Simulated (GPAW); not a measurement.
**How KCl (Sylvite) absorbs and reflects light**

Aim: the dielectric function of KCl (Sylvite), and the optical constants that follow from it.

Program: GPAW 26.7.0. Level of theory: DFT, LDA, plane-wave PAW (GPAW data sets), scalar-relativistic, RPA, optical limit. Results are calculated unless marked as measured.

## Step 1: Set-up

It takes space group Fm-3m (No. 225, cubic). Conventional cell: a = 6.293 Å, b = 6.293 Å, c = 6.293 Å, α = 90.00°, β = 90.00°, γ = 90.00°. Nearest to K lie 6 Cl at 3.15 Å. Nearest to Cl lie 6 K at 3.15 Å. Farther neighbours and most contacts between anions are not listed.

## Step 2: Ground state

The self-consistent density comes first; it also tells whether there is a gap, which decides the occupations and the need for a Drude term.

This step: DFT, LDA, plane-wave PAW (GPAW data sets), scalar-relativistic, ground state (GPAW 26.7.0).

File gs.py:

```python
from ase import Atoms
from ase.dft.bandgap import bandgap
from gpaw import GPAW, PW, FermiDirac

atoms = Atoms(['K', 'Cl'],
              cell=[[0.000000000000, 3.146470000000, 3.146470000000],
                    [3.146470000000, 0.000000000000, 3.146470000000],
                    [3.146470000000, 3.146470000000, 0.000000000000]],
              scaled_positions=[[0.000000000000, 0.000000000000, 0.000000000000],
                                [0.500000000000, 0.500000000000, 0.500000000000]],
              pbc=[True, True, True])
atoms.calc = GPAW(mode=PW(450), xc='LDA', kpts={'size': (6, 6, 6), 'gamma': True},
                  occupations=FermiDirac(0.05), maxiter=150, txt='gs.txt')
print('energy (eV)', atoms.get_potential_energy())
print('Fermi level (eV)', atoms.calc.get_fermi_level())
print('valence electrons', atoms.calc.get_number_of_electrons())
print('gap (eV)', bandgap(atoms.calc, output=None)[0])
print('direct gap (eV)', bandgap(atoms.calc, direct=True, output=None)[0])
atoms.calc.write('gs.gpw')
```

On the command line:

```sh
> OMP_NUM_THREADS=1 python gs.py
```

Numbers of over 12 decimals in the logs are rounded to 6 here.

What it wrote:

```text
__  _  _
 | _ |_)|_||  |
 |__||  | ||/\| - 26.7.0

Versions:
  Python: 3.12.14
  ASE:    3.29.0
  Numpy:  2.5.5
  Scipy:  1.18.1
  Libxc:  7.0.0

Input parameters:
  mode=PW(ecut=450.000000),
  kpts=MonkhorstPack(size=(6, 6, 6), gamma=True),
  maxiter=150,
  occupations=Occupations(name='fermi-dirac', width=0.05, fixmagmom=False),
  xc=XC(name='LDA')

Diagonalizing LCAO Hamiltonian
Converting LCAO to pw mode

                 Cl

       K

Atoms  # Å, Bohr magnetons
|   | symbol |        x |        y |        z |    initial magnetic moments |
| 0 |      K | 0.000000 | 0.000000 | 0.000000 | ( 0.0000,  0.0000,  0.0000) |
| 1 |     Cl | 3.146470 | 3.146470 | 3.146470 | ( 0.0000,  0.0000,  0.0000) |

Unit cell  # Å
| periodic |        x |        y |        z |  lengths |    angles |
|      yes | 0.000000 | 3.146470 | 3.146470 | 4.449781 | 60.000000 |
|      yes | 3.146470 | 0.000000 | 3.146470 | 4.449781 | 60.000000 |
|      yes | 3.146470 | 3.146470 | 0.000000 | 4.449781 | 60.000000 |

Number of symmetries: 48
Symmetry operations  # r_c * U_cc + t_c -> r_c
|    | kind |            matrix            |
|  0 |  σ   |  1, 0, 0,  1, 0,-1,  1,-1, 0 |
|  1 |  C2  |  1, 0, 0,  1,-1, 0,  1, 0,-1 |
|  2 |  E   |  1, 0, 0,  0, 1, 0,  0, 0, 1 |
|  3 |  σ   |  1, 0, 0,  0, 0, 1,  0, 1, 0 |
|  4 |  C4  |  1, 0,-1,  1, 0, 0,  1,-1, 0 |
|  5 |  S6  |  1, 0,-1,  1,-1, 0,  1, 0, 0 |
|  6 |  σ   |  1, 0,-1,  0, 1,-1,  0, 0,-1 |
|  7 |  C3  |  1, 0,-1,  0, 0,-1,  0, 1,-1 |
|  8 |  S6  |  1,-1, 0,  1, 0, 0,  1, 0,-1 |
|  9 |  C4  |  1,-1, 0,  1, 0,-1,  1, 0, 0 |
| 10 |  C3  |  1,-1, 0,  0,-1, 1,  0,-1, 0 |
| 11 |  σ   |  1,-1, 0,  0,-1, 0,  0,-1, 1 |
| 12 |  σ   |  0, 1, 0,  1, 0, 0,  0, 0, 1 |
| 13 |  C4  |  0, 1, 0,  0, 1,-1, -1, 1, 0 |
| 14 |  C3  |  0, 1, 0,  0, 0, 1,  1, 0, 0 |
| 15 |  S6  |  0, 1, 0, -1, 1, 0,  0, 1,-1 |
| 16 |  C2  |  0, 1,-1,  1, 0,-1,  0, 0,-1 |
| 17 |  σ   |  0, 1,-1,  0, 1, 0, -1, 1, 0 |
| 18 |  S4  |  0, 1,-1,  0, 0,-1,  1, 0,-1 |
| 19 |  C4  |  0, 1,-1, -1, 1, 0,  0, 1, 0 |
| 20 |  C3  |  0, 0, 1,  1, 0, 0,  0, 1, 0 |
| 21 |  σ   |  0, 0, 1,  0, 1, 0,  1, 0, 0 |
| 22 |  S6  |  0, 0, 1,  0,-1, 1, -1, 0, 1 |
| 23 |  C4  |  0, 0, 1, -1, 0, 1,  0,-1, 1 |
| 24 |  S4  |  0, 0,-1,  1, 0,-1,  0, 1,-1 |
| 25 |  C3  |  0, 0,-1,  0, 1,-1,  1, 0,-1 |
| 26 |  C2  |  0, 0,-1,  0,-1, 0, -1, 0, 0 |
| 27 |  S6  |  0, 0,-1, -1, 0, 0,  0,-1, 0 |
| 28 |  S4  |  0,-1, 1,  1,-1, 0,  0,-1, 0 |
| 29 |  C4  |  0,-1, 1,  0, 0, 1, -1, 0, 1 |
| 30 |  C2  |  0,-1, 1,  0,-1, 0,  1,-1, 0 |
| 31 |  σ   |  0,-1, 1, -1, 0, 1,  0, 0, 1 |
| 32 |  C3  |  0,-1, 0,  1,-1, 0,  0,-1, 1 |
| 33 |  S6  |  0,-1, 0,  0, 0,-1, -1, 0, 0 |
| 34 |  S4  |  0,-1, 0,  0,-1, 1,  1,-1, 0 |
| 35 |  C2  |  0,-1, 0, -1, 0, 0,  0, 0,-1 |
| 36 |  C2  | -1, 1, 0,  0, 1, 0,  0, 1,-1 |
| 37 |  S6  | -1, 1, 0,  0, 1,-1,  0, 1, 0 |
| 38 |  S4  | -1, 1, 0, -1, 0, 1, -1, 0, 0 |
| 39 |  C3  | -1, 1, 0, -1, 0, 0, -1, 0, 1 |
| 40 |  S6  | -1, 0, 1,  0, 0, 1,  0,-1, 1 |
| 41 |  C2  | -1, 0, 1,  0,-1, 1,  0, 0, 1 |
| 42 |  C3  | -1, 0, 1, -1, 1, 0, -1, 0, 0 |
| 43 |  S4  | -1, 0, 1, -1, 0, 0, -1, 1, 0 |
| 44 |  C2  | -1, 0, 0,  0, 0,-1,  0,-1, 0 |
| 45 |  i   | -1, 0, 0,  0,-1, 0,  0, 0,-1 |
| 46 |  σ   | -1, 0, 0, -1, 1, 0, -1, 0, 1 |
| 47 |  C2  | -1, 0, 0, -1, 0, 1, -1, 1, 0 |

BZ-sampling:
  Number of BZ points: 216
  Number of IBZ points: 16

  Monkhorst-Pack size: [6, 6, 6]
  Monkhorst-Pack shift: [0.083333, 0.083333, 0.083333]

K-points  # in reciprocal-cell coordinates
|     |                                coordinates |     weight |
|   0 | (  0.00000000,   0.00000000,   0.00000000) | 0.00462963 |
|   1 | (  0.16666667,   0.16666667,   0.00000000) | 0.02777778 |
|   2 | (  0.16666667,   0.16666667,   0.16666667) | 0.03703704 |
|   3 | (  0.33333333,   0.16666667,   0.16666667) | 0.05555556 |
|   4 | (  0.33333333,   0.33333333,  -0.33333333) | 0.05555556 |
|   5 | (  0.33333333,   0.33333333,   0.00000000) | 0.02777778 |
|   6 | (  0.33333333,   0.33333333,   0.16666667) | 0.11111111 |
|   7 | (  0.33333333,   0.33333333,   0.33333333) | 0.03703704 |
|   8 | (  0.50000000,   0.33333333,  -0.33333333) | 0.11111111 |
|   9 | (  0.50000000,   0.33333333,  -0.16666667) | 0.05555556 |
| ... |                                            |            |
|  15 | (  0.50000000,   0.50000000,   0.50000000) | 0.01851852 |

Plane wave coefficients: 1363
Cutoff: 450.000000 eV

Spin-components: 1 (collinear spins)
Bands:           9
Projectors:      10
Spin-degeneracy: 2
Datatype:        complex128

Parallelization:
  kpt:    1
  domain: 1
  band:   1

Density:
  Valence electrons: 16.0
  Components: 1
  Grid points: [24 24 24]
  Charge: 0.0  # |e|

Potential:
  Grid points: [24 24 24]

species:
  K:
    name:    Potassium
    id:
    Z:       19.0
    valence: 9
    core:    10
    charge:  0.0  # [|e|]
    compensation charges:
      type: gauss
      rc: 0.35  # [Å]
      lmax: 2
    cutoffs:
      filter: 1.91  # [Å]
      core: 1.27  # [Å]
    projectors
    | kind |    occ | energy [eV] | rcut [Å] |
    |   3s |  2.000 |     -35.177 |    1.122 |
    |   4s |  1.000 |      -2.428 |    1.122 |
    |   3p |  6.000 |     -18.839 |    1.106 |
    |    p |        |       8.373 |    1.106 |
    |    d |        |       0.000 |    0.937 |

    Using partial waves for K as LCAO basis

  Cl:
    name:    Chlorine
    id:
    Z:       17.0
    valence: 7
    core:    10
    charge:  0.0  # [|e|]
    compensation charges:
      type: gauss
      rc: 0.25  # [Å]
      lmax: 2
    cutoffs:
      filter: 1.40  # [Å]
      core: 1.49  # [Å]
    projectors
    | kind |    occ | energy [eV] | rcut [Å] |
    |   3s |  2.000 |     -20.688 |    0.794 |
    |   3p |  5.000 |      -8.701 |    0.794 |
    |    s |        |       6.523 |    0.794 |
    |    p |        |      18.511 |    0.794 |
    |    d |        |       0.000 |    0.794 |

    Using partial waves for Cl as LCAO basis

Reference energy: -28859.799619  # eV

eigensolver:
  PPCG
  Converge bands: occupied
  niter=2

density mixing:
  MSR1-Mixer
  Pratt-step length: 0.05
  Maximum mixing coefficient: 0.75
  Old densities: 10
  SVD Regularization: 0.005
  Good broyden scale: 1.0
  Trust region scale: 1.0
  Backstep threshold: 4.0
  History deletion threshold: 6.0
  Fourier metric: weight=20.0, sigma=0.015

occupation numbers:
  Fermi-Dirac:
    width: 0.0500  # eV

poisson solver:
  ecut: 3600.000000  # eV

xc functional:
  name: None

convergence criteria:
- Maximum [total energy] change in last 3 cyles: 0.0005 eV / valence electron
- Maximum integral of absolute [dens]ity change: 0.0001 electrons / valence electron
- Maximum integral of absolute [eigenst]ate change: 4e-08 eV^2 / valence electron
maximum number of iterations: 150

SCF iterations
|iter     |      energy | eigst |  dens |
|iter:   1||   -7.739374 | -0.32 |       |
|iter:   2||   -7.704389 | -2.27 | -1.31 |
|iter:   3||   -7.548152 | -1.37 | -1.34 |
|iter:   4||   -7.541419 | -2.68 | -1.69 |
|iter:   5||   -7.541470c| -3.93 | -2.09 |
|iter:   6||   -7.541546c| -5.22 | -2.68 |
|iter:   7||   -7.541548c| -6.63 | -3.52 |
|iter:   8||   -7.541548c| -7.91c| -4.04c|

Converged in 8 steps
SCF loop duration: 2.936 s (0.367 s/step)
Energy contributions relative to reference atoms: (reference = -28859.799619)

Energy contributions:
  Kinetic:           1.048787
  Coulomb:          -0.906911
  Zero:             -0.650161
  External:          0.000000
  Xc:               -7.033264
  Entropy:          -0.000000
  Spinorbit:         0.000000
  ----------------------------
  Free energy:      -7.541548
  Extrapolated:     -7.541548

dipole moment: (-22.860898, -22.860898, -22.860898)  # |e|*Ang

Fermi level: 1.355
Eigenvalues  # (at kpt = [0.000, 0.000, 0.000])
| band index |      eig [eV] | occ [0-2] |
|          0 |       -27.451 |     2.000 |
|          1 |       -12.638 |     2.000 |
|          2 |       -11.143 |     2.000 |
|          3 |       -11.143 |     2.000 |
|          4 |       -11.143 |     2.000 |
|          5 |        -0.594 |     2.000 |
|          6 |        -0.594 |     2.000 |
|          7 |        -0.594 |     2.000 |
|          8 |         4.155 |     0.000 |

Gap: 4.749 eV
Transition (v -> c):
  (s=0, k=0, n=7, [0.00, 0.00, 0.00]) -> (s=0, k=0, n=8, [0.00, 0.00, 0.00])
No difference between direct/indirect transitions

--- standard output ---
energy (eV) -7.541548
Fermi level (eV) 1.355328
valence electrons 16.0
gap (eV) 4.749096
direct gap (eV) 4.749096
```

Run time: 4.2 s. Hardware: 1 thread of Arm Neoverse V2, shared host; peak memory 0.13 GiB.

Read-outs, printed or worked out from the files:

| Quantity | Value |
| --- | --- |
| energy | -7.542 eV |
| Fermi energy | 1.355 eV |
| gap on the k-mesh | 4.749 eV |
| direct gap on the mesh | 4.749 eV |
| electrons | 16 |

There is a gap, 4.75 eV on this mesh (points off the mesh can give less), so no carriers' term is needed.

## Step 3: Bands for the response

At the fixed density, many empty bands are solved on the mesh of the response, since the spectrum sums over them.

This step: DFT, LDA, plane-wave PAW (GPAW data sets), scalar-relativistic, bands at fixed density (GPAW 26.7.0).

File nscf.py:

```python
from ase.dft.bandgap import bandgap
from gpaw import GPAW, FermiDirac

calc = GPAW('gs.gpw').fixed_density(kpts={'size': (11, 11, 11), 'gamma': True}, nbands=45, convergence={'bands': 39},
                                    occupations=FermiDirac(0.001), txt='nscf.txt')
print('gap (eV)', bandgap(calc, output=None)[0])
print('direct gap (eV)', bandgap(calc, direct=True, output=None)[0])
print('top band over the Fermi level (eV)', min(calc.get_eigenvalues(kpt=k)[38] for k in range(len(calc.get_ibz_k_points()))) - calc.get_fermi_level())
calc.write('full.gpw', mode='all')
```

On the command line:

```sh
> OMP_NUM_THREADS=1 python nscf.py
```

What it wrote:

```text
Diagonalizing LCAO Hamiltonian
Converting LCAO to pw mode
convergence criteria:
- Maximum integral of absolute [eigenst]ate change: 4e-08 eV^2 / valence electron
maximum number of iterations: 150

SCF iterations
|iter     |      energy | eigst |  dens |
|iter:   1||             | +3.70 |       |
|iter:   2||             | +2.40 |       |
|iter:   3||             | +1.32 |       |
|iter:   4||             | +0.27 |       |
|iter:   5||             | -0.70 |       |
|iter:   6||             | -1.65 |       |
|iter:   7||             | -2.53 |       |
|iter:   8||             | -3.25 |       |
|iter:   9||             | -3.81 |       |
|iter:  10||             | -4.24 |       |
|iter:  11||             | -4.64 |       |
|iter:  12||             | -5.03 |       |
|iter:  13||             | -5.40 |       |
|iter:  14||             | -5.81 |       |
|iter:  15||             | -6.15 |       |
|iter:  16||             | -6.43 |       |
|iter:  17||             | -6.62 |       |
|iter:  18||             | -6.79 |       |
|iter:  19||             | -6.88 |       |
|iter:  20||             | -7.08 |       |
|iter:  21||             | -7.30 |       |
|iter:  22||             | -7.48c|       |
SCF steps: 22
  __  _  _
 | _ |_)|_||  |
 |__||  | ||/\| - 26.7.0

Versions:
  Python: 3.12.14
  ASE:    3.29.0
  Numpy:  2.5.5
  Scipy:  1.18.1
  Libxc:  7.0.0

Input parameters:
  mode=PW(ecut=450.000000),
  convergence={'bands': 39},
  gpts=array([24, 24, 24]),
  kpts=MonkhorstPack(size=(11, 11, 11), gamma=True),
  maxiter=150,
  nbands=45,
  occupations=Occupations(name='fermi-dirac', width=0.001, fixmagmom=False),
  parallel={},
  xc=XC(name='LDA')

--- standard output ---
gap (eV) 4.749096
direct gap (eV) 4.749096
top band over the Fermi level (eV) 29.132180
```

Run time: 98 s. Hardware: 1 thread; peak memory 0.21 GiB.

(Continued in part 2 of 2.)

[Machine, clock and banner lines and Python warnings are left out of the logs.]

[Logs are printed without paths, hosts, clocks, repeated set-up lines and the standing remarks that a program may print on its own settings, such as how far it seeks lower states.]

[Hosts, paths, dates, database ids (printed as entryN), source tags and the programs' standing remarks are cut or masked in the printed files.]
